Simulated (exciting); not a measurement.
**Electron–core-hole interaction in the Zn K spectrum of ZnGeO3**

How far do the exchange and direct terms reshape the Zn K edge of ZnGeO3?

Method: X-ray absorption, core-level Bethe-Salpeter equation, exchange and statically screened direct term, Tamm-Dancoff, all-electron LAPW+lo LDA, in exciting sodium.

## Step 1: The starting structure

It takes space group R-3 (No. 148, trigonal). The conventional cell has a = 5.045 Å, b = 5.045 Å, c = 14.083 Å, α = 90.00°, β = 90.00°, γ = 120.00°. Nearest to Ge lie 6 O at 1.90 to 1.96 Å. Nearest to Zn lie 6 O at 2.02 to 2.34 Å. O has 2 Ge at 1.90 to 1.96 Å and 2 Zn at 2.02 to 2.34 Å nearest. Farther neighbours and most contacts between anions are not listed.

As a file:

```cif
data_structure
_symmetry_space_group_name_H-M 'R-3:H'
_symmetry_Int_Tables_number 148
_cell_length_a 5.0454
_cell_length_b 5.0454
_cell_length_c 14.0826
_cell_angle_alpha 90.000
_cell_angle_beta 90.000
_cell_angle_gamma 120.000
_cell_volume 310.46
loop_
_atom_site_label
_atom_site_type_symbol
_atom_site_symmetry_multiplicity
_atom_site_Wyckoff_symbol
_atom_site_fract_x
_atom_site_fract_y
_atom_site_fract_z
_atom_site_occupancy
Ge1 Ge 6 c 0.00000 0.00000 0.15635 1
Zn1 Zn 6 c 0.33333 0.66667 0.03503 1
O1 O 18 f 0.95595 0.65135 0.09042 1
```

Differences between curves are given as r.m.s. difference over r.m.s. height.

## Step 2: Ground state

The species files are the program's own, with muffin-tin radii set in the input.

Contents of input.xml:

```
<input>
  <title>ZnGeO3</title>
  <structure speciespath="." autormt="false" epslat="1.0e-5">
    <crystal>
      <basevect>4.7671893832 2.7523380738 8.8707542300</basevect>
      <basevect>-4.7671893832 2.7523380738 8.8707542300</basevect>
      <basevect>0.0000000000 -5.5046761473 8.8707542300</basevect>
    </crystal>
    <species speciesfile="Ge.xml" rmt="2.020">
      <atom coord="0.8436530000 0.8436530000 0.8436530000"/>
      <atom coord="0.1563470000 0.1563470000 0.1563470000"/>
    </species>
    <species speciesfile="Zn.xml" rmt="2.124">
      <atom coord="0.6316330000 0.6316330000 0.6316330000"/>
      <atom coord="0.3683670000 0.3683670000 0.3683670000"/>
    </species>
    <species speciesfile="O.xml" rmt="1.465">
      <atom coord="0.2141820000 0.9536280000 0.5609330000"/>
      <atom coord="0.5609330000 0.2141820000 0.9536280000"/>
      <atom coord="0.9536280000 0.5609330000 0.2141820000"/>
      <atom coord="0.4390670000 0.7858180000 0.0463720000"/>
      <atom coord="0.7858180000 0.0463720000 0.4390670000"/>
      <atom coord="0.0463720000 0.4390670000 0.7858180000"/>
    </species>
  </structure>
  <groundstate do="fromscratch" xctype="LDA_PW" ngridk="3 3 3" rgkmax="6.5" gmaxvr="14" nempty="8" swidth="0.001" maxscl="100" epsengy="1e-5"/>
</input>
```

Run with:

```sh
$ OMP_NUM_THREADS=1 mpirun -n 2 exciting
```

Numbers of over 12 decimals in the logs are rounded to 6 here.

The log of the run:

```text
EXCITING SODIUM started
********************************************************************************
* Ground-state run starting from atomic densities                              *
********************************************************************************
+ Starting initialization                                                      +
[... lattice and species ...]
 Spin treatment                             :    spin-unpolarised
 Number of Bravais lattice symmetries       :      12
[...]
valence-band maximum at    2      0.3333  0.0000  0.0000
     conduction-band minimum at    1      0.0000  0.0000  0.0000
+ Self-consistent loop stopped                                                 +
 STATE.OUT is written
********************************************************************************
* Groundstate module stopped                                                   *
********************************************************************************
 Total time spent (seconds)                 :       169.21
| EXCITING SODIUM stopped                                                      =
[key lines of the parts left out:]
Total energy                               :     -8228.29629594
Fermi energy                               :         0.19579104
```

Run time: 2.9 min. Hardware: 2 MPI ranks of Arm Neoverse V1, shared host.

The mesh shows a gap of 2.04 eV. Core levels (Dirac, from the valence top):

```
atom  level  energy (eV)
  Ge  2s1/2      -1362.5
  Ge  2p1/2      -1212.5
  Ge  2p3/2      -1180.7
  Ge  3s1/2       -161.4
  Ge  3p1/2       -112.0
  Ge  3p3/2       -107.7
  Zn  2s1/2      -1149.3
  Zn  2p1/2      -1012.6
  Zn  2p3/2       -988.8
  Zn  3s1/2       -122.2
   O  1s1/2       -500.4
```

## Step 3: A richer basis for the empty states

Each species file gets more local orbitals, built from u and its energy derivative at 0.15 Ha and u at 0.9 Ha.

input.xml is that of step 2.

Contents of SPECIES.xml, added lines:

```
<lo l="L">  <!-- L = 0, 1, 2 -->
  <wf matchingOrder="0" trialEnergy="0.1500" searchE="false"/>
  <wf matchingOrder="1" trialEnergy="0.1500" searchE="false"/>
  <wf matchingOrder="0" trialEnergy="0.9000" searchE="false"/>
</lo>
```

Run with:

```sh
$ OMP_NUM_THREADS=1 mpirun -n 2 exciting
```

The log of the run:

```text
EXCITING SODIUM started
********************************************************************************
* Ground-state run starting from atomic densities                              *
********************************************************************************
+ Starting initialization                                                      +
[... lattice and species ...]
 Spin treatment                             :    spin-unpolarised
 Number of Bravais lattice symmetries       :      12
[...]
valence-band maximum at    2      0.3333  0.0000  0.0000
     conduction-band minimum at    1      0.0000  0.0000  0.0000
+ Self-consistent loop stopped                                                 +
 STATE.OUT is written
********************************************************************************
* Groundstate module stopped                                                   *
********************************************************************************
 Total time spent (seconds)                 :       176.65
| EXCITING SODIUM stopped                                                      =
[key lines of the parts left out:]
Total energy                               :     -8228.29963136
Fermi energy                               :         0.19639705
```

The job ended after 3 min (2 MPI ranks).

Against the first ground state the total energy moves by -9 meV an atom and the gap by 0.00 eV.

## Step 4: Screening, kernels and BSE for Zn atom 3

The absorber has 3 O at 2.02 Å and 3 O at 2.34 Å (6-fold, site symmetry 3).

input.xml: that of step 3 with these lines changed.

```diff
@@ -25,3 +25,20 @@
   </structure>
-  <groundstate do="fromscratch" xctype="LDA_PW" ngridk="3 3 3" rgkmax="6.5" gmaxvr="14" nempty="8" swidth="0.001" maxscl="100" epsengy="1e-5"/>
+  <groundstate do="skip" xctype="LDA_PW" ngridk="3 3 3" rgkmax="6.5" gmaxvr="14" nempty="8" swidth="0.001" maxscl="100" epsengy="1e-5"/>
+  <xs xstype="BSE" ngridk="3 3 3" ngridq="3 3 3" vkloff="0.097 0.273 0.493" rgkmax="6.5" nempty="40" gqmax="3" lmaxapwwf="5" lmaxemat="2" broad="0.03050" tevout="true">
+    <energywindow intv="348.695 350.312" points="439"/>
+    <screening screentype="full" nempty="66"/>
+    <BSE xas="true" xasspecies="2" xasatom="1" xasedge="K" bsetype="singlet" nstlxas="1 36"/>
+    <qpointset>
+      <qpoint>0 0 0</qpoint>
+    </qpointset>
+    <plan>
+      <doonly task="xsgeneigvec"/>
+      <doonly task="writepmatxs"/>
+      <doonly task="scrgeneigvec"/>
+      <doonly task="scrwritepmat"/>
+      <doonly task="screen"/>
+      <doonly task="scrcoulint"/>
+      <doonly task="exccoulint"/>
+    </plan>
+  </xs>
 </input>
```

Contents of input.xml for the last start (plan only):

```
  <plan>
    <doonly task="bse"/>
  </plan>
```

Run with:

```sh
$ OMP_NUM_THREADS=1 mpirun -n 2 exciting
$ OMP_NUM_THREADS=2 exciting
```

The log of the run:

```text
| EXCITING SODIUM started for task xsgeneigvec ( 301)                          =
One-shot GS runs for BSE calculations
One-shot GS runs for k+qmt/2 grids
Info(xsgeneigvec): Generating eigenvectors for Q-point      1
Info(xsgeneigvec): Generation of eigenvectors finished
| EXCITING SODIUM started for task writepmatxs ( 320)                          =
Info(writepmatxs): Momentum matrix elements finished
| EXCITING SODIUM started for task scrgeneigvec ( 401)                         =
One-shot GS runs for BSE calculations
One-shot GS runs for k+qmt/2 grids
[...]
Info(setup_bse_block): Setting up RR part of hamiltonian
Info(setup_bse_block): Singlet spin state
Info(bse): Diagonalizing RR Hamiltonian (TDA)
Info(bse): Invoking Lapack routine ZHEEVR
      1944 eigen solutions found in the interval:
         i1=       1 i2=    1944
Info(bse): Writing excition energies and oscillator strengths to text file.
Info(makespectrum_dist): Making spectrum using formula for coupling with time reversed AR basis.
Info(makespectrum_dist): Using formalism for vanishing momentum transfer.
Info(writederived): Writing quantities derived from the macroscopic dielectric function.
Info(bselauncher): Spectrum finished for iqmt=  1
Info(bselauncher): All done for BSE type singlet
```

Wall time 31 min (2 MPI ranks).

Wall time by task: xsgeneigvec 49 s, writepmatxs 15 s, scrgeneigvec 49 s, scrwritepmat 12 s, screen 7 min, scrcoulint 7.6 min, exccoulint 15 min, bse 7.7 s.

The Zn K spectrum of Zn atom 3 (energy from the Kohn–Sham onset, core level to the lowest empty state found on the meshes used, 9500.48 eV; the ground-state mesh sets it, and the shifted mesh has its lowest transition 0.63 eV above it; Im ε scaled to the maximum of the singlet run; cut below the end of the band set):

```
E (eV)  isotropic  ε ⊥ c  ε ∥ c
  -3.5       0.02   0.02   0.03
  -3.0       0.03   0.03   0.03
  -2.5       0.03   0.03   0.04
  -2.0       0.04   0.03   0.04
  -1.5       0.04   0.04   0.05
  -1.0       0.05   0.04   0.06
  -0.5       0.06   0.05   0.08
   0.0       0.08   0.06   0.11
   0.5       0.10   0.08   0.14
   1.0       0.13   0.11   0.17
   1.5       0.18   0.16   0.21
   2.0       0.24   0.23   0.27
   2.5       0.31   0.29   0.34
   3.0       0.35   0.30   0.46
   3.5       0.43   0.33   0.63
   4.0       0.58   0.41   0.91
   4.5       0.81   0.59   1.25
   5.0       0.99   0.85   1.26
   5.5       0.96   0.96   0.96
   6.0       0.91   0.97   0.78
   6.5       0.93   1.03   0.72
   7.0       0.93   1.04   0.72
   7.5       0.88   0.94   0.75
   8.0       0.80   0.81   0.78
   8.5       0.71   0.69   0.76
   9.0       0.63   0.59   0.69
   9.5       0.53   0.51   0.59
  10.0       0.45   0.44   0.47
  10.5       0.40   0.41   0.38
  11.0       0.39   0.41   0.34
  11.5       0.43   0.46   0.36
  12.0       0.48   0.52   0.41
  12.5       0.50   0.53   0.43
  13.0       0.48   0.53   0.37
  13.5       0.46   0.53   0.33
  14.0       0.43   0.49   0.32
  14.5       0.40   0.45   0.32
  15.0       0.39   0.43   0.31
  15.5       0.38   0.41   0.32
  16.0       0.36   0.38   0.32
  16.5       0.33   0.33   0.33
  17.0       0.32   0.31   0.35
  17.5       0.33   0.32   0.36
  18.0       0.33   0.33   0.35
  18.5       0.32   0.33   0.30
  19.0       0.30   0.32   0.26
  19.5       0.28   0.30   0.24
  20.0       0.25   0.27   0.22
```

Maxima (height): 5.1 eV (1.00), 6.8 eV (0.94), 12.3 eV (0.50) and 17.8 eV (0.34).

The Hamiltonian has 1944 rows. The lowest groups of eigenvalues and the brightest ones, on the scale above (the program counts from the shifted mesh's onset, 0.63 eV higher). Core spinors bring spin-forbidden partners, so dark means forbidden by spin or by symmetry, and the shifted mesh splits states that symmetry would keep together:

```
energy (eV)  states within 10 meV  relative strength
     -0.028                     2              0.019
      0.565                     2              0.039
      0.881                     2              0.011
      1.061                     2              0.023
      1.294                     2              0.035
      1.524                     2              0.026
      2.336                     2              0.092
      4.757                     2               0.91
      4.830                     2               0.50
      5.151                     2               0.83
      5.196                     2               1.00
      6.678                     2               0.39
      6.724                     2               0.23
      6.834                     2               0.17
```

## Step 5: Independent particles

input.xml: that of step 4 with these lines changed.

```diff
@@ -29,3 +29,3 @@
     <screening screentype="full" nempty="66"/>
-    <BSE xas="true" xasspecies="2" xasatom="1" xasedge="K" bsetype="singlet" nstlxas="1 36"/>
+    <BSE xas="true" xasspecies="2" xasatom="1" xasedge="K" bsetype="IP" nstlxas="1 36"/>
     <qpointset>
@@ -34,9 +34,3 @@
     <plan>
-      <doonly task="xsgeneigvec"/>
-      <doonly task="writepmatxs"/>
-      <doonly task="scrgeneigvec"/>
-      <doonly task="scrwritepmat"/>
-      <doonly task="screen"/>
-      <doonly task="scrcoulint"/>
-      <doonly task="exccoulint"/>
+      <doonly task="bse"/>
     </plan>
```

Run with:

```sh
$ OMP_NUM_THREADS=2 exciting
```

The log of the run:

```text
| EXCITING SODIUM started for task bse ( 445)                                  =
Info(bselauncher): Init time:    1.190694
Info(bselauncher): Setting up and diagonalizing BSE Hamiltonian.
Info(bselauncher): Using momentum transfer vectors from list :   1 to  1
Info(bselauncher): Distributing qmt-points over   1 processes.
Info(bselauncher): BSE type: IP
Info(bselauncher): Momentum transfer list index: iqmt=  1
Info(bselauncher): Momentum transfer: vqmtl=   0.000   0.000   0.000
Info(bse): Inspecting occupations...
Info(setranges_modxs): Number of non-reduced k-points:       27
[...]
highest unoccupied state:  86
  Opening gap with a scissor of:      0.000/H      0.000/eV
Info(select_transitions): Number of participating transitions:    1944
Info(bse): Selecting transitions...
Info(bse):bsegap (eV):  9501.115333
Info(bse): IP requested, nothing much to do
Info(bse): Writing excition energies and oscillator strengths to text file.
Info(makespectrum_dist): Making spectrum using formula for coupling with time reversed AR basis.
Info(makespectrum_dist): Using formalism for vanishing momentum transfer.
Info(writederived): Writing quantities derived from the macroscopic dielectric function.
Info(bselauncher): Spectrum finished for iqmt=  1
Info(bselauncher): All done for BSE type IP
```

Wall time 3 s (2 threads).

Maxima (height): 10.2 eV (0.90), 14.5 eV (0.62) and 18.8 eV (0.50). The spectrum differs from the singlet run by 61 % r.m.s. Moving the earlier curve by +3.6 eV leaves 21 %. The highest maximum lies at 10.2 eV (0.90), against 5.1 eV (1.00).

## Step 6: Exchange alone

input.xml: that of step 5 with these lines changed.

```diff
@@ -29,3 +29,3 @@
     <screening screentype="full" nempty="66"/>
-    <BSE xas="true" xasspecies="2" xasatom="1" xasedge="K" bsetype="IP" nstlxas="1 36"/>
+    <BSE xas="true" xasspecies="2" xasatom="1" xasedge="K" bsetype="RPA" nstlxas="1 36"/>
     <qpointset>
```

Run with:

```sh
$ OMP_NUM_THREADS=2 exciting
```

The log of the run:

```text
| EXCITING SODIUM started for task bse ( 445)                                  =
Info(bselauncher): Init time:    1.190124
Info(bselauncher): Setting up and diagonalizing BSE Hamiltonian.
Info(bselauncher): Using momentum transfer vectors from list :   1 to  1
Info(bselauncher): Distributing qmt-points over   1 processes.
Info(bselauncher): BSE type: RPA
Info(bselauncher): Momentum transfer list index: iqmt=  1
Info(bselauncher): Momentum transfer: vqmtl=   0.000   0.000   0.000
Info(bse): Inspecting occupations...
Info(setranges_modxs): Number of non-reduced k-points:       27
[...]
Info(setup_bse_block): Setting up RR part of hamiltonian
Info(setup_bse_block): Using RPA approximation
Info(bse): Diagonalizing RR Hamiltonian (TDA)
Info(bse): Invoking Lapack routine ZHEEVR
      1944 eigen solutions found in the interval:
         i1=       1 i2=    1944
Info(bse): Writing excition energies and oscillator strengths to text file.
Info(makespectrum_dist): Making spectrum using formula for coupling with time reversed AR basis.
Info(makespectrum_dist): Using formalism for vanishing momentum transfer.
Info(writederived): Writing quantities derived from the macroscopic dielectric function.
Info(bselauncher): Spectrum finished for iqmt=  1
Info(bselauncher): All done for BSE type RPA
```

Wall time 9 s (2 threads).

Maxima (height): 10.2 eV (0.90), 14.5 eV (0.62) and 18.8 eV (0.50). The spectrum is that of the independent-particle run within 1 %.

(Continued in part 2 of 2.)

[Banner, clock and machine lines of the logs are left out without a mark of their own.]

[Logs are printed without paths, hosts, clocks, repeated set-up lines and the standing remarks that a program may print on its own settings, such as how far it seeks lower states.]

[Hosts, paths, dates, database ids (printed as entryN), source tags and the programs' standing remarks are cut or masked in the printed files.]
